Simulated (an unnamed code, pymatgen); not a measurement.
**Thermal motion in the pattern of KAg**

Space group P4/mmm (no. 123), a = 4.0933 Å, c = 3.9378 Å.

```csv
site,atom,x,y,z
1a,Ag,0,0,0
1d,K,1/2,1/2,1/2
```

A made-up structure: cell and coordinates come from a r2SCAN relaxation of a made-up starting structure.

Calculated with pymatgen: kinematic powder X-ray diffraction, neutral independent atoms without anomalous dispersion, Lorentz-polarisation factor of an unpolarised beam without monochromator.

Radiation: Cu Kα1 X-rays, λ = 1.54056 Å; lines of intensity 1 or more, those present in all columns. Columns: (0) no thermal factor; (1) isotropic B of 0.87 Å² (Ag) and 1.19 Å² (K); (2) isotropic B of 1.74 Å² (Ag) and 2.38 Å² (K); (3) larger B, to be found. The cell is held.

```csv
2θ (°),hkl,s² (Å⁻²),I (0),I (1),I (2),I (3)
21.69,100,0.0149,26.8,27.9,29.0,31.3
22.56,001,0.0161,12.2,12.7,13.2,14.2
30.87,110,0.0298,52.8,53.0,53.1,53.3
31.50,101,0.0310,100.0,100.0,100.0,100.0
38.57,111,0.0460,12.7,12.7,12.6,12.5
44.22,200,0.0597,18.6,17.6,16.7,15.0
46.06,002,0.0645,8.2,7.7,7.2,6.4
49.77,210,0.0746,6.1,5.8,5.6,5.0
50.20,201,0.0758,6.0,5.7,5.4,4.9
51.46,102,0.0794,5.5,5.2,5.0,4.4
55.30,211,0.0907,36.6,32.7,29.2,23.3
56.48,112,0.0943,17.1,15.2,13.4,10.6
64.32,220,0.1194,5.6,4.8,4.0,2.9
65.76,202,0.1242,10.5,8.8,7.4,5.2
69.09,221,0.1355,2.2,2.0,1.7,1.3
70.14,212,0.1391,4.3,3.8,3.2,2.4
73.04,310,0.1492,7.6,6.1,4.9,3.1
73.38,301,0.1504,7.5,6.0,4.8,3.0
76.09,103,0.1600,6.8,5.3,4.2,2.6
77.57,311,0.1653,3.3,2.8,2.3,1.6
```

**Question.** What mean B follows from the first and last columns?

ln(I/I₀) falls as −2B s², with s = sin θ/λ. The slope over the lines that keep I > 1.5 is -7.11 Å², so B ≈ 3.55 Å². The last column used isotropic B of 3.48 Å² (Ag) and 4.76 Å² (K); the stronger scatterers weigh most. In terms of ⟨u²⟩ = B/8π², that is 0.0450 Å².

Wall times in the study that this comes from, which may hold more runs than are used here (KAg), all on 4 threads of Arm Neoverse N1, shared host:

| program | run | level | atoms | k-mesh | cutoff | runs | wall time |
| --- | --- | --- | --- | --- | --- | --- | --- |
| pymatgen | X-ray powder pattern | – | – | – | – | 4 | 1.8 to 2 s each |
| unnamed code | cell relaxation | r2SCAN | 2 | 7×7×5 | 500 eV | 1 | 25 s |

[Logs are printed without paths, hosts, clocks, repeated set-up lines and the standing remarks that a program may print on its own settings, such as how far it seeks lower states.]

[A formula made up here can match a known compound.]
